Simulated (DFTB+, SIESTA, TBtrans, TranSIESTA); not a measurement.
# Green-function transport: 1,6-hexanediamine between two C chains (relaxed at zero bias, lead layers held)

Which level of theory is enough for the transmission of 1,6-hexanediamine between two C chains (relaxed at zero bias, lead layers held)? The current runs along the third cell vector; the first and last atoms are layers of the leads.

Main program and level: SIESTA 5.4.2, TranSIESTA 5.4.2, TBtrans 5.4.2, DFTB+ 25.1 with libNEGF and DFTB+ 25.1; PBE, numerical atomic orbitals (DZP), PseudoDojo norm-conserving files converted to PSML; other levels are named step by step, in the first sound run; inputs show where later runs differ.

### Step 1. The structure

The cell holds 40 atoms: 22 C, 16 H and 2 N. Its edges and angles: a = 10.818 Å, b = 9.915 Å, c = 30.066 Å, α = 90.0°, β = 90.0°, γ = 90.0°. Regions: left electrode layer, 6 atoms (6 C); scattering region, 28 atoms (10 C, 16 H and 2 N); right electrode layer, 6 atoms (6 C). Vacuum lies along a and b. The structure's axis is c.

### Step 2. Relaxation with the leads held

Contact distances set the coupling to the leads, so they are relaxed before any transport step; the lead layers are held so that they stay copies of the electrode cell.

File RELAX.fdf:

```
SystemLabel RELAX
NumberOfAtoms 40
NumberOfSpecies 3
%block ChemicalSpeciesLabel
  1 6 C
  2 1 H
  3 7 N
%endblock ChemicalSpeciesLabel
LatticeConstant 1.0 Ang
%block LatticeVectors
  10.818150 0.000000 0.000000
  0.000000 9.914954 0.000000
  0.000000 0.000000 30.066373
%endblock LatticeVectors
AtomicCoordinatesFormat Ang
%block AtomicCoordinatesAndAtomicSpecies
  5.409075 4.957477 0.640000 1
  5.409075 4.957477 1.920000 1
  5.409075 4.957477 3.200000 1
  5.409075 4.957477 4.480000 1
  5.409075 4.957477 5.760000 1
  5.409075 4.957477 7.040000 1
  5.409075 4.957477 8.320000 1
  5.409075 4.957477 9.600000 1
  6.800461 4.089278 9.732206 2
  6.128289 4.140806 10.496593 3
  5.632987 3.250000 10.501666 2
  7.394259 5.259874 11.725373 2
  6.840486 4.315460 11.756592 1
  7.568150 3.505523 11.877878 2
  5.122350 5.125859 12.787907 2
  5.856317 4.321632 12.925105 1
  5.298980 3.376557 12.947462 2
  7.137310 5.461468 14.239687 2
  6.581497 4.516088 14.258454 1
  7.314677 3.712414 14.398365 2
  4.864668 5.325567 15.290055 2
  5.598750 4.522844 15.430720 1
  5.043965 3.576875 15.450251 2
  6.878099 5.665947 16.741949 2
  6.323370 4.719434 16.763982 1
  7.059239 3.917110 16.901364 2
  4.603903 5.526812 17.807137 2
  5.338294 4.723862 17.932620 1
  4.785848 3.778636 17.966709 2
  6.553060 5.787624 19.179945 2
  6.031848 4.911742 19.202188 3
  6.726916 4.176128 19.324171 2
  5.409075 4.957477 20.466373 1
  5.409075 4.957477 21.746373 1
  5.409075 4.957477 23.026373 1
  5.409075 4.957477 24.306373 1
  5.409075 4.957477 25.586373 1
  5.409075 4.957477 26.866373 1
  5.409075 4.957477 28.146373 1
  5.409075 4.957477 29.426373 1
%endblock AtomicCoordinatesAndAtomicSpecies
XC.Functional GGA
XC.Authors PBE
PAO.BasisSize DZP
PAO.EnergyShift 0.01 Ry
PAO.SplitNorm 0.15
Mesh.Cutoff 300 Ry
ElectronicTemperature 800 K
Spin non-polarized
MaxSCFIterations 100
SCF.MustConverge false
SCF.DM.Tolerance 0.0002
SCF.H.Tolerance 0.002 eV
SCF.Mixer.Method Pulay
SCF.Mixer.Weight 0.1
SCF.Mixer.History 10
WriteMullikenPop 1
%block kgrid.MonkhorstPack
  1 0 0 0.0
  0 1 0 0.0
  0 0 3 0.0
%endblock kgrid.MonkhorstPack
MD.TypeOfRun Broyden
MD.Steps 40
MD.MaxForceTol 0.05 eV/Ang
MD.MaxDispl 0.15 Ang
Geometry.Must.Converge false
WriteForces true
WriteMDXmol true
%block Geometry.Constraints
  atom [1 -- 6]
  atom [35 -- 40]
%endblock Geometry.Constraints
```

The run is started by

```
$ OMP_NUM_THREADS=1 mpirun -n 2 siesta RELAX.fdf > relax.out
```

Log:

```text
[set-up: chosen lines alone; mixer, timer, moment and ruler lines and repeats of a warning are left out throughout]
                           *  WELCOME TO SIESTA  *
reinit: Reading from file RELAX.fdf
reinit: System Label: RELAX
%block PAO.Basis                 # Define Basis set
# WARNING: This information might be incomplete!
C                     2                    # Species label, number of l-shells
 n=2   0   2                         # n, l, Nzeta
   4.484      3.048
   1.000      1.000
 n=2   1   2 P   1                   # n, l, Nzeta, Polarization, NzetaPol
   5.436      3.692
   1.000      1.000
H                     1                    # Species label, number of l-shells
 n=1   0   2 P   1                   # n, l, Nzeta, Polarization, NzetaPol
   5.233      3.529
   1.000      1.000
N                     2                    # Species label, number of l-shells
 n=2   0   2                         # n, l, Nzeta
   3.944      2.617
   1.000      1.000
 n=2   1   2 P   1                   # n, l, Nzeta, Polarization, NzetaPol
   4.781      3.167
   1.000      1.000
%endblock PAO.Basis
siesta: System type = chain
initatomlists: Number of atoms, orbitals, and projectors:     40   392   272
redata: Spin configuration                          = none
redata: Mesh Cutoff                                 =   300.0000 Ry
redata: Max. number of SCF Iter                     =      100
Total number of electrons:   114.000000
siesta: k-grid: Number of k-points = 2
  [ 1 -- 6 ]
  [ 35 -- 40 ]
                        Begin Broyden opt. move =      0
Attempting to read DM from file... Failed...
InitMesh: MESH = 120 x 108 x 320 = 4147200
InitMesh: Mesh cutoff (required, used) =   300.000   313.069 Ry
[...]
iscf     Eharris(eV)        E_KS(eV)     FreeEng(eV)     dDmax    Ef(eV) dHmax(eV)
   scf:    1    -4371.467024    -4378.385472    -4378.539201  1.936032 -5.573849 13.589421
   scf:    2    -4392.984108    -4388.208378    -4388.330977  0.157537 -5.013466  7.206184
   scf:    3    -4393.076739    -4390.867491    -4390.988994  0.105661 -4.407470  5.167930
   scf:    4    -4394.698305    -4393.335700    -4393.464706  0.211095 -3.149787  2.281040
   scf:    5    -4393.768587    -4393.600721    -4393.738394  0.032508 -2.886690  0.911642
   scf:    6    -4393.677327    -4393.654278    -4393.795576  0.021103 -2.749691  0.410086
   scf:    7    -4393.682516    -4393.674077    -4393.815898  0.012581 -2.698245  0.288167
   scf:    8    -4393.680390    -4393.677932    -4393.820103  0.005182 -2.710975  0.183718
   scf:    9    -4393.680482    -4393.679870    -4393.822047  0.004886 -2.698382  0.164938
   scf:   10    -4393.682823    -4393.681484    -4393.823832  0.001840 -2.704091  0.092585
   scf:   11    -4393.682314    -4393.682150    -4393.824766  0.002858 -2.711353  0.019382
   scf:   12    -4393.682362    -4393.682262    -4393.824839  0.000521 -2.713012  0.005376
[... 108 or more further cycles, with the geometry moves between them ...]
   scf:    1    -4396.457299    -4396.447708    -4396.455485  0.004688 -3.292308  0.026790
   scf:    2    -4396.440930    -4396.445505    -4396.453436  0.004925 -3.292607  0.218567
   scf:    3    -4396.448046    -4396.447732    -4396.455530  0.004313 -3.292305  0.008476
   scf:    4    -4396.447728    -4396.447730    -4396.455536  0.000140 -3.292251  0.005715
   scf:    5    -4396.447713    -4396.447723    -4396.455541  0.000214 -3.292141  0.000798
   scf:    6    -4396.447719    -4396.447721    -4396.455541  0.000033 -3.292110  0.000449
SCF Convergence by DM+H criterion
max |DM_out - DM_in|         :     0.0000331276
max |H_out - H_in|      (eV) :     0.0004492180
SCF cycle converged after 6 iterations
[...]
siesta: E_KS(eV) =            -4396.4477
[...]
Max    0.055396    constrained
[...]
Begin Broyden opt. move =     29
[...]
InitMesh: MESH = 120 x 108 x 320 = 4147200
InitMesh: Mesh cutoff (required, used) =   300.000   313.069 Ry
[...]
iscf     Eharris(eV)        E_KS(eV)     FreeEng(eV)     dDmax    Ef(eV) dHmax(eV)
   scf:    1    -4396.461302    -4396.450176    -4396.457703  0.006602 -3.291865  0.086902
   scf:    2    -4396.380758    -4396.427836    -4396.435655  0.013426 -3.293332  0.750724
   scf:    3    -4396.452615    -4396.450424    -4396.457988  0.011940 -3.292055  0.011417
   scf:    4    -4396.450424    -4396.450425    -4396.457998  0.000236 -3.292074  0.008046
   scf:    5    -4396.450416    -4396.450421    -4396.458005  0.000211 -3.292088  0.003884
   scf:    6    -4396.450408    -4396.450415    -4396.458008  0.000157 -3.292092  0.000564
SCF Convergence by DM+H criterion
max |DM_out - DM_in|         :     0.0001574574
max |H_out - H_in|      (eV) :     0.0005644462
SCF cycle converged after 6 iterations
[...]
siesta: E_KS(eV) =            -4396.4504
[...]
Max    0.047917    constrained
[...]
outcoor: Relaxed atomic coordinates (Ang):
[...]
siesta: Final energy (eV):
siesta:  Band Struct. =   -1446.838304
siesta:       Kinetic =    3027.525405
siesta:       Hartree =    7429.640908
siesta:         Edftu =       0.000000
siesta:       Eso     =       0.000000
siesta:    Ext. field =       0.000000
siesta:         Exch. =   -1450.262565
siesta:         Corr. =    -130.087355
siesta:     Bulk bias =       0.000000
siesta:   Exch.-corr. =   -1580.349919
siesta:  Ion-electron =  -17578.224565
siesta:       Ion-ion =    4304.957756
siesta:       Ekinion =       0.000000
siesta: D3 dispersion =       0.000000
siesta:         Total =   -4396.450415
siesta:         Fermi =      -3.292092
[...]
WARNING: BASIS_ENTHALPY and BASIS_HARRIS_ENTHALPY files are deprecated. They will be removed in future releases.
[...]
Job completed
Job completed
```

Run time: 7.8 min. Hardware: 2 MPI ranks of Intel Xeon 6975P-C (Granite Rapids), shared host; peak memory 1 GiB.

Relaxation path:

| step | energy less that of the first step (eV) |
| --- | --- |
| 1 | 0.0000 |
| 4 | -2.0671 |
| 7 | -2.4515 |
| 10 | -2.5507 |
| 13 | -2.6439 |
| 17 | -2.6968 |
| 20 | -2.7339 |
| 23 | -2.7479 |
| 26 | -2.7570 |
| 29 | -2.7653 |

The atoms that moved most (Å):

| atom | dx | dy | dz | length |
| --- | --- | --- | --- | --- |
| C33 | -0.350 | 0.330 | -0.018 | 0.482 |
| H9 | 0.236 | -0.340 | -0.049 | 0.417 |
| N10 | 0.133 | -0.153 | -0.150 | 0.253 |
| H32 | -0.048 | -0.079 | 0.228 | 0.246 |
| H12 | -0.080 | 0.088 | -0.163 | 0.202 |
| H30 | 0.139 | -0.051 | 0.069 | 0.163 |
| C8 | -0.099 | 0.078 | 0.092 | 0.156 |
| H11 | 0.062 | -0.131 | -0.056 | 0.155 |

Final coordinates:

```xyz
40
Lattice="10.8182 0.0000 0.0000 0.0000 9.9150 0.0000 0.0000 0.0000 30.0664" Properties=species:S:1:pos:R:3
C     5.4091    4.9575    0.6400
C     5.4091    4.9575    1.9200
C     5.4091    4.9575    3.2000
C     5.4091    4.9575    4.4800
C     5.4091    4.9575    5.7600
C     5.4091    4.9575    7.0400
C     5.4295    4.9442    8.3584
C     5.3101    5.0357    9.6918
H     7.0362    3.7493    9.6834
N     6.2615    3.9875   10.3462
H     5.6952    3.1189   10.4460
H     7.3145    5.3476   11.5622
C     6.8474    4.3420   11.6892
H     7.6596    3.5997   11.8916
H     5.0722    5.1465   12.6519
C     5.8283    4.3455   12.8433
H     5.2671    3.3748   12.8484
H     7.1177    5.4916   14.1973
C     6.5366    4.5339   14.2117
H     7.2997    3.7225   14.3412
H     4.8275    5.3403   15.3209
C     5.5901    4.5294   15.4381
H     5.0146    3.5688   15.4578
H     6.8981    5.6746   16.7755
C     6.3275    4.7095   16.7924
H     7.0936    3.9004   16.9102
H     4.6145    5.5287   17.9576
C     5.3712    4.7083   18.0030
H     4.8029    3.7525   18.0939
H     6.6917    5.7367   19.2493
N     6.0571    4.9141   19.3327
H     6.6788    4.0968   19.5520
C     5.0587    5.2874   20.4485
C     5.4195    4.9981   21.7026
C     5.4091    4.9575   23.0264
C     5.4091    4.9575   24.3064
C     5.4091    4.9575   25.5864
C     5.4091    4.9575   26.8664
C     5.4091    4.9575   28.1464
C     5.4091    4.9575   29.4264
```

This step gave:

```yaml
free_energy: -4396.4580 eV
fermi_energy: -3.292 eV
orbitals: 392
largest_force_component_on_a_free_atom: 0.04792 eV/Å
geometry_steps: 30
```

The path lists 10 of the run's 30 geometries, picked evenly, with step numbers rebuilt afterwards that can be off by one. From the first geometry to the last the energy changes by -2.77 eV.

### Step 3. Bulk run of the lead

This step: PBE, numerical atomic orbitals (DZP), PseudoDojo norm-conserving files converted to PSML; periodic bulk run (SIESTA 5.4.2).

System of this step: principal layer of the lead. The cell holds 6 atoms: 6 C. Cell: a = 10.818 Å, b = 9.915 Å, c = 7.680 Å, α = 90.0°, β = 90.0°, γ = 90.0°. Vacuum lies along a and b. The structure's axis is c.

First the electrode alone: a periodic run of one principal layer, saved for the self-energies. Its Fermi level is the reference for all that follows.

File ELEC.fdf:

```
SystemLabel ELEC
NumberOfAtoms 6
NumberOfSpecies 3
%block ChemicalSpeciesLabel
  1 6 C
  2 1 H
  3 7 N
%endblock ChemicalSpeciesLabel
LatticeConstant 1.0 Ang
%block LatticeVectors
  10.818150 0.000000 0.000000
  0.000000 9.914954 0.000000
  0.000000 0.000000 7.680000
%endblock LatticeVectors
AtomicCoordinatesFormat Ang
%block AtomicCoordinatesAndAtomicSpecies
  5.409075 4.957477 0.640000 1
  5.409075 4.957477 1.920000 1
  5.409075 4.957477 3.200000 1
  5.409075 4.957477 4.480000 1
  5.409075 4.957477 5.760000 1
  5.409075 4.957477 7.040000 1
%endblock AtomicCoordinatesAndAtomicSpecies
XC.Functional GGA
XC.Authors PBE
PAO.BasisSize DZP
PAO.EnergyShift 0.01 Ry
PAO.SplitNorm 0.15
Mesh.Cutoff 300 Ry
ElectronicTemperature 300 K
Spin non-polarized
MaxSCFIterations 200
SCF.MustConverge true
SCF.DM.Tolerance 0.0001
SCF.H.Tolerance 0.001 eV
SCF.Mixer.Method Pulay
SCF.Mixer.Weight 0.1
SCF.Mixer.History 10
WriteMullikenPop 1
%block kgrid.MonkhorstPack
  1 0 0 0.0
  0 1 0 0.0
  0 0 40 0.0
%endblock kgrid.MonkhorstPack
Diag.ParallelOverK true
TS.HS.Save true
TS.DE.Save true
```

The run is started by

```
$ OMP_NUM_THREADS=1 mpirun -n 2 siesta ELEC.fdf > dzp.lead.out
```

Log:

```text
[set-up: chosen lines alone; mixer, timer, moment and ruler lines and repeats of a warning are left out throughout]
                           *  WELCOME TO SIESTA  *
reinit: Reading from file ELEC.fdf
reinit: System Label: ELEC
%block PAO.Basis                 # Define Basis set
# WARNING: This information might be incomplete!
C                     2                    # Species label, number of l-shells
 n=2   0   2                         # n, l, Nzeta
   4.484      3.048
   1.000      1.000
 n=2   1   2 P   1                   # n, l, Nzeta, Polarization, NzetaPol
   5.436      3.692
   1.000      1.000
H                     1                    # Species label, number of l-shells
 n=1   0   2 P   1                   # n, l, Nzeta, Polarization, NzetaPol
   5.233      3.529
   1.000      1.000
N                     2                    # Species label, number of l-shells
 n=2   0   2                         # n, l, Nzeta
   3.944      2.617
   1.000      1.000
 n=2   1   2 P   1                   # n, l, Nzeta, Polarization, NzetaPol
   4.781      3.167
   1.000      1.000
%endblock PAO.Basis
siesta: System type = chain
initatomlists: Number of atoms, orbitals, and projectors:      6    78    48
redata: Spin configuration                          = none
redata: Mesh Cutoff                                 =   300.0000 Ry
redata: Max. number of SCF Iter                     =      200
Total number of electrons:    24.000000
siesta: k-grid: Number of k-points = 21
Attempting to read DM from file... Failed...
InitMesh: MESH = 120 x 108 x 90 = 1166400
InitMesh: Mesh cutoff (required, used) =   300.000   327.920 Ry
[...]
iscf     Eharris(eV)        E_KS(eV)     FreeEng(eV)     dDmax    Ef(eV) dHmax(eV)
   scf:    1     -981.218000     -973.692963     -973.696649  1.930648 -6.345010  3.830372
   scf:    2     -973.998108     -973.847591     -973.851276  0.010754 -6.101763  3.255465
   scf:    3     -974.535171     -974.262923     -974.266603  0.067551 -4.761032  0.082383
   scf:    4     -974.116417     -974.200772     -974.204455  0.031236 -5.417189  1.287318
   scf:    5     -974.304688     -974.263350     -974.267031  0.028355 -4.837697  0.020261
mix: Pulay -- inversion failed, > SVD [rank/size] 2 / 4
   scf:    6     -974.263371     -974.263363     -974.267044  0.000473 -4.828072  0.000449
   scf:    7     -974.263363     -974.263363     -974.267044  0.000014 -4.828116  0.000464
SCF Convergence by DM+H criterion
max |DM_out - DM_in|         :     0.0000138155
max |H_out - H_in|      (eV) :     0.0004642659
SCF cycle converged after 7 iterations
[...]
siesta: E_KS(eV) =             -974.2634
[...]
Max    0.000000    constrained
[...]
siesta: Final energy (eV):
siesta:  Band Struct. =    -314.434148
siesta:       Kinetic =     656.701033
siesta:       Hartree =    1428.470303
siesta:         Edftu =       0.000000
siesta:       Eso     =       0.000000
siesta:    Ext. field =       0.000000
siesta:         Exch. =    -314.770955
siesta:         Corr. =     -28.551359
siesta:     Bulk bias =       0.000000
siesta:   Exch.-corr. =    -343.322314
siesta:  Ion-electron =   -3454.517649
siesta:       Ion-ion =     738.405265
siesta:       Ekinion =       0.000000
siesta: D3 dispersion =       0.000000
siesta:         Total =    -974.263363
siesta:         Fermi =      -4.828116
[...]
WARNING: BASIS_ENTHALPY and BASIS_HARRIS_ENTHALPY files are deprecated. They will be removed in future releases.
[...]
Mulliken Atomic Populations:
Atom #   charge [q] valence [e]  Species
     1    -0.000000    4.000000  C
     2     0.000000    4.000000  C
     3    -0.000000    4.000000  C
     4     0.000000    4.000000  C
     5    -0.000000    4.000000  C
     6     0.000000    4.000000  C
--------------------
 Total    -0.000000
[...]
Job completed
Job completed
```

The job ended after 4.7 s (2 MPI ranks; peak memory 0.49 GiB).

This step gave:

| Property | Result |
| --- | --- |
| free energy | -974.2670 eV |
| Fermi energy | -4.828 eV |
| orbitals | 78 |
| largest coupling past the next principal layer | 0 eV |

SIESTA lists orbital radii in bohr. The longest on the lead's atoms, 5.44 bohr, is 2.88 Å, so two such orbitals overlap up to 5.75 Å; the nearest atoms of layers two apart are 8.96 Å apart. The projectors of the pseudopotentials let the Hamiltonian reach a little farther than the overlap.

The open system couples each principal layer to its neighbours alone. The stored Hamiltonian has no element past the next layer.

(Part 1 of 6 ends here.)

[Logs are printed without paths, hosts, clocks, repeated set-up lines and the standing remarks that a program may print on its own settings, such as how far it seeks lower states.]

[Hosts, paths, dates, database ids (printed as entryN), source tags and the programs' standing remarks are cut or masked in the printed files.]

[The hand estimate by Mott's formula is printed only where it lies within 25 % of the full integral.]
